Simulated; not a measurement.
# Simulated STM of Fe monolayer on V(110), started antiferromagnetic, part 3 of 3

Aim: Tersoff-Hamann images and vacuum spectra of Fe monolayer on V(110), started antiferromagnetic.

Plane-wave DFT, PBE, built-in PAW (the session's first sound run).

So far. Step 2 (Relaxing the slab): The work function of the upper face is 4.25 eV.

In doubt: warnings of the run leave room for a lower electronic state, so energies may not be the lowest and differences between runs may mislead.

## 3. Band densities for the images (continued)

Level of this step: plane-wave DFT, PBE, built-in PAW; Tersoff-Hamann images.

Band density in the ca plane at fractional y = 0.000, with atoms of V and Fe within 0.2 Å of it.

Ten steps, logarithmic in the rise over the least value, from '0' (0.00 × 1e-1 Å⁻³) to '9' (9.61 × 1e-1 Å⁻³), each cell a mean:
```
47986432223347863222111589631000000000000000
34653222233224542222211355421000000000000000
33332222332223332222221122221000000000000000
33322223543233332224431111111000000000000000
33322236874333223346752111111000000000000000
33322247885333223347863111111000000000000000
33322225753333333335642111111000000000000000
33322222432223332223321112211000000000000000
34442222233223432222221233321000000000000000
45774322233336752222211477531000000000000000
58997432223358974222111599731000000000000000
```
Columns run along c (16.0 Å, from fractional 0.30 to 0.94 of the cell), rows up along a (4.3 Å). Atoms in or near the plane, at fractional coordinates: V at (0.34, 0.00), V at (0.42, 0.50), V at (0.50, 0.00), V at (0.58, 0.50), Fe at (0.66, 0.00).

By hand: a state at energy E under a flat barrier decays with κ = 0.512 √(barrier in eV) Å⁻¹. For the window at +0.1 V the mean barrier is 4.23 − (+0.05) = 4.18 eV, so κ = 1.05 Å⁻¹ for states at the zone centre; the fit gives 1.13 Å⁻¹. It is larger, as for states with momentum along the surface, which decay faster.

Over the biases and setpoints the corrugation runs from 7.0e-4 to 0.063 Å.

## 4. The same run with other settings

A run with a changed input: it repeats the earlier run that gave the images with kpoints.mp_grid.grid from [14, 20, 1] to [4, 5, 1]; its output block differs too.

The input, input.yaml:

```yaml
crystal:
  lattice:
    - [4.2709249584, 0.0, 0.0]
    - [0.0, 3.02, 0.0]
    - [0.0, 0.0, 25.3659883008]
  atoms:
    - { symbol: V, position: [0.0, 0.0, 0.3350943752] }
    - { symbol: V, position: [0.5, 0.5, 0.3350943752] }
    - { symbol: V, position: [0.0, 0.5, 0.4192804299] }
    - { symbol: V, position: [0.5, 0.0, 0.4192804299] }
    - { symbol: V, position: [0.0, 0.0, 0.5008201198] }
    - { symbol: V, position: [0.5, 0.5, 0.5008201229] }
    - { symbol: V, position: [0.0, 0.5, 0.5849552236] }
    - { symbol: V, position: [0.5, 0.0, 0.584955225] }
    - { symbol: Fe, position: [0.0, 0.0, 0.6557136656], spin: 3.0 }
    - { symbol: Fe, position: [0.5, 0.5, 0.6557136985], spin: -3.0 }
magnetization:
  spin_polarized: true
kpoints:
  mp_grid: { grid: [4, 5, 1] }
hamiltonian:
  xc: pbe
scf:
  occupations: { method: fermi_dirac, width: 0.05 }
  convergence: { dr2_threshold: 1.0e-09 }
  n_extra_bands: 22
efield:
  axis: 3
  dipole_correction: true
  ramp_position: 0.97
  ramp_width: 0.06
output:
  band_densities: [{ e_range: [-0.5, 0] }, { e_range: [0, 0.5] }]
  write_potential: true
  write_density: true
  volumetric_format: npy
```

Started as:

```console
$ dft run input.yaml --threads 4 --pin off --max-ram 6144MiB --backend cpu --events-out ev --progress --plain --runs-dir out
```

Numbers of over 12 decimals in the logs are rounded to 6 here.

The program printed:

```text
[...]
Crystal: 10 atoms, lattice volume = 327.175 Å³
Basis set: ecut = 420 eV, 6325 PW (Γ)
Bands: 90, of which v1, the nominal top of the filled ones, is band 68 counted from 1 (67 counted from 0)
Symmetry: 4 space group operations
k-points: 9 of 20
[...]
Starting moments: Σ|m| = 6 μB on 2 of 10 sites
[...]
SCF iter   1: F=—  HF=-32267.019321 eV  |F-HF|=—  |Δ(HF+E_count)|=         —  Δρ=4.23e-2 (↑4.23e-2 ↓4.23e-2)  dr2=2.15e2  dr2_m=1.62e-1  M=-0.000 μB ∫|m|=6.434 μB  β_m=0.30  ethr=3.10e-3  p=0.000 e·Å  D=2.46e-6 V/Å  ΔV_dip=-0.00 eV  dr2_dipole=2.61e0  V_vac-E_F(+/−)=9.09/9.09 eV  ⟨swp⟩=8.3  Hψ=7272  notcnv=0  defer=2
[...]
SCF iter  22: F=-32256.446389 eV  HF=-32256.446389 eV  |F-HF|=9.82e-11  |Δ(HF+E_count)|=  1.38e-10  Δρ=1.38e-7 (↑1.21e-7 ↓1.38e-7)  dr2=2.56e-10  dr2_m=8.84e-12  M=-0.000 μB ∫|m|=6.180 μB  ethr=1.00e-12  p=0.041 e·Å  D=2.26e-2 V/Å  ΔV_dip=-0.57 eV  dr2_dipole=5.69e-13  V_vac-E_F(+/−)=4.26/4.83 eV  ⟨swp⟩=10.7  Hψ=6250  notcnv=0
SCF 1 converged in 22 iterations: F = -32256.446389 eV  dr2 = 2.56e-10
[...]
SCF converged after 22 iterations
Magnetization: -0.0000 μB (68.0000 up, 68.0000 down)
Absolute magnetization: 6.1805 μB (∫|ρ↑−ρ↓|, with the PAW one-centre terms)
[...]
Per-site moments (μB) at R_I (Å): [(-0.123186, 1.078851), (0.123185, 1.078851), (0.036695, 1.056363), (-0.036695, 1.056363), (0.181838, 1.056363), (-0.181838, 1.056363), (-0.432989, 0.967540), (0.432991, 0.967540), (1.972223, 0.967540), (-1.972228, 0.967540)]
Free energy (F): -32256.446389 eV
[...]
Internal energy: -32256.332784 eV  (E = F + TS)
E sigma→0 (E₀):  -32256.389586 eV
Entropy (-TS):   -0.113605 eV (-11.361 meV/atom)
Fermi energy:    4.186013 eV
Dipole field:    D = 0.022571 V/Å  (p = 0.040810 e·Å, saw-weighted, corrected)
Work function:   Φ+ = 4.2599 eV   Φ− = 4.8324 eV
[...]
--- Band table (eV; the first three rows and the last of 18) ---
  k-point 0 ↑: bands = [... 64 lower, 4.3078, 4.4246, 4.4284, 4.5853, 4.6040, 4.7014, 4.8836, 5.1243, ... 18 higher]
  k-point 1 ↑: bands = [... 64 lower, 3.8454, 3.9221, 4.0863, 4.2081, 4.3850, 4.4531, 4.6367, 4.6539, ... 18 higher]
  k-point 2 ↑: bands = [... 64 lower, 3.5172, 3.5479, 3.7944, 3.8083, 3.9020, 4.0109, 4.4101, 4.5114, ... 18 higher]
  k-point 8 ↓: bands = [... 64 lower, 3.8773, 4.0523, 4.2066, 4.2529, 4.4119, 4.6388, 4.8118, 4.9072, ... 18 higher]
--- Band densities, each state counted as filled ---
  window                                       electrons  max residual (eV)  cut levels
  e_range: [-0.5, 0]                 4.400000 + 4.400000             3.1e-6           0
  e_range: [0, 0.5]                  3.550000 + 3.550000             1.2e-5           0
```

Run time: 46 s. Hardware: 4 threads of Arm Neoverse V1, shared host; peak memory 1.3 GiB.

| quantity | this run | earlier run | difference |
| --- | --- | --- | --- |
| work function, upper face (eV) | 4.260 | 4.231 | 0.029 |
| work function, lower face (eV) | 4.832 | 4.822 | 0.011 |
| dipole along the normal (e·Å) | 0.04081 | 0.04208 | -0.0013 |
| decay constant at -0.5 V (Å⁻¹) | 1.165 | 1.180 | -0.015 |
| corrugation at -0.5 V, setpoint from 2.5 Å (Å) | 0.04752 | 0.02189 | 0.026 |
| corrugation at -0.5 V, setpoint from 2.5 Å, polarised tip (Å) | 0.2866 | 0.2767 | 0.0099 |
| decay constant at +0.5 V (Å⁻¹) | 1.079 | 1.031 | 0.048 |
| corrugation at +0.5 V, setpoint from 2.5 Å (Å) | 0.03047 | 0.01476 | 0.016 |

What moves beyond 0.01 in its unit (for the dipole 0.5 % and 5e-5 e·Å, for corrugations under 0.1 Å a tenth of their size): corrugation at -0.5 V, setpoint from 2.5 Å (+0.0256 Å), dipole along the normal (-0.00127 e·Å), corrugation at +0.5 V, setpoint from 2.5 Å (+0.0157 Å), decay constant at +0.5 V (+0.0483 Å⁻¹) and work function, upper face (+0.0286 eV), among others.

The change shows in the results, which are not taken further.

## 5. The same run with other settings

An input spoilt on purpose, to show how the run answers: it repeats the earlier run that gave the images with efield.axis from 3 to 1, and scf.max_iter set to 50; its output block differs too.

Changes to input.yaml since step 4:

```diff
@@ -19,3 +19,3 @@
 kpoints:
-  mp_grid: { grid: [4, 5, 1] }
+  mp_grid: { grid: [14, 20, 1] }
 hamiltonian:
@@ -26,4 +26,5 @@
   n_extra_bands: 22
+  max_iter: 50
 efield:
-  axis: 3
+  axis: 1
   dipole_correction: true
```

The program printed:

```text
scf.n_extra_bands = 22 over 68 filled bands (N_el = 136.0): the run solves 90 bands
Engine: dft, aarch64-unknown-linux-gnu
Pseudopotentials: kind: paw
Pseudopotential: V, paw, valence charge 13, recommended cutoff 420 eV (normal), V.paw
Pseudopotential: Fe, paw, valence charge 16, recommended cutoff 420 eV (normal), Fe.paw
Functional definition: PBE
  parameter kappa = 0.804
  parameter beta = 0.066725
  exchange = pbe_x(kappa = kappa, mu = beta*pi^2/3)
  correlation = pbe_c(beta = beta)
Crystal: 10 atoms, lattice volume = 327.175 Å³
Basis set: ecut = 420 eV, 6325 PW (Γ)
Bands: 90, of which v1, the nominal top of the filled ones, is band 68 counted from 1 (67 counted from 0)
Symmetry: 2 space group operations
k-points: 88 of 280 (time reversal used)
Non-local potential: V, projectors of the file, l = 0: 3, l = 1: 2, l = 2: 3, l = 3: 1
Non-local potential: Fe, projectors of the file, l = 0: 3, l = 1: 2, l = 2: 3, l = 3: 1
PAW form: soft (Blöchl's): semilocal exchange-correlation on the pseudo side does not see the compensation charge
PAW one-centre angular grid: V, 590 points (default); XC on 64 Gauss nodes
PAW one-centre angular grid: Fe, 590 points (default); XC on 64 Gauss nodes
Initial density: superposition of atomic densities (neutral atoms: chi_scale 0, normalization atom)
Starting moments: Σ|m| = 6 μB on 2 of 10 sites
Initial wavefunctions: pseudopotential atomic-orbital guess
Functional: x = pbe(κ = 0.804, μ = 0.219515), c = pbe(β = 0.066725)
Error: efield: ion 0 (V) at fractional coordinate 0.0000 along the field axis lies inside the sawtooth ramp with 2 of the planes that the density is read on at each end, [0.9033, 0.0967] — the ramp must sit in vacuum (an ion there feels the fictitious reversed slope); set or move the ramp (efield.ramp_position / ramp_width) or move the geometry
```

Run time: 0.52 s. Hardware: 4 threads; peak memory 1.9 GiB.

The input was rejected at the start.

The program's message: “Error: efield: ion 0 (V) at fractional coordinate 0.0000 along the field axis lies inside the sawtooth ramp with 2 of the planes that the density is read on at each end, [0.9033, 0.0967] — the ramp mu …”

The fault put into the input: the field along an axis without vacuum.

## 6. Summary of results

| Quantity | Value |
| --- | --- |
| work function | 4.23 eV |
| filled states, sample bias -0.1 V, setpoint the mean density at 2.5 Å | corrugation 0.014 Å, highest over Fe |
| filled states, sample bias -0.1 V, setpoint the mean density at 4 Å | corrugation 0.0035 Å, too flat to name a site |
| filled states, sample bias -0.5 V, setpoint the mean density at 2.5 Å | corrugation 0.022 Å, highest over Fe |
| filled states, sample bias -0.5 V, setpoint the mean density at 4 Å | corrugation 7.0e-4 Å, too flat to name a site |
| filled states, sample bias -1 V, setpoint the mean density at 2.5 Å | corrugation 0.031 Å, highest 1.0 Å off the nearest upper atom (Fe) |
| filled states, sample bias -1 V, setpoint the mean density at 4 Å | corrugation 0.0067 Å, too flat to name a site |
| empty states, sample bias +0.1 V, setpoint the mean density at 2.5 Å | corrugation 0.017 Å, highest over V |
| empty states, sample bias +0.1 V, setpoint the mean density at 4 Å | corrugation 0.0068 Å, too flat to name a site |
| empty states, sample bias +0.5 V, setpoint the mean density at 2.5 Å | corrugation 0.015 Å, highest over Fe |
| empty states, sample bias +0.5 V, setpoint the mean density at 4 Å | corrugation 0.0017 Å, too flat to name a site |
| empty states, sample bias +1 V, setpoint the mean density at 2.5 Å | corrugation 0.063 Å, highest over Fe |
| empty states, sample bias +1 V, setpoint the mean density at 4 Å | corrugation 0.0061 Å, too flat to name a site |

The bright spots lie over Fe or, by bias and height, over a point to the side of Fe in the filled states and over V or, by bias and height, over Fe in the empty states, with corrugations from 7.0e-4 to 0.063 Å. Between 3 and 5 Å the density falls as exp(−2κz) with κ from 1.00 to 1.19 Å⁻¹, so the current drops by a factor of 7.5 to 11 per ångström. A spin-polarised tip changes the corrugation; over all biases run the largest change is from 0.014 to 0.29 Å. Atoms of opposite moment, alike to a plain tip, then look different. Windows of 0.1 eV or less hold few states of the mesh, so their images are sensitive to sampling. The Tersoff-Hamann model takes an s-wave tip and leaves out forces between tip and sample. Images nearer than 3 Å are at the edge of what it can describe. The in-plane cell was held at the value typed in, not relaxed. The program found another magnetic order that lies lower in at least one run, so the order shown is not the ground state. The program flags that a lower electronic or magnetic state may exist in some of these runs, so differences between them are in doubt.

[Logs are printed without paths, hosts, clocks, repeated set-up lines and the standing remarks that a program may print on its own settings, such as how far it seeks lower states.]

[Hosts, paths, dates, database ids (printed as entryN), source tags and the programs' standing remarks are cut or masked in the printed files.]
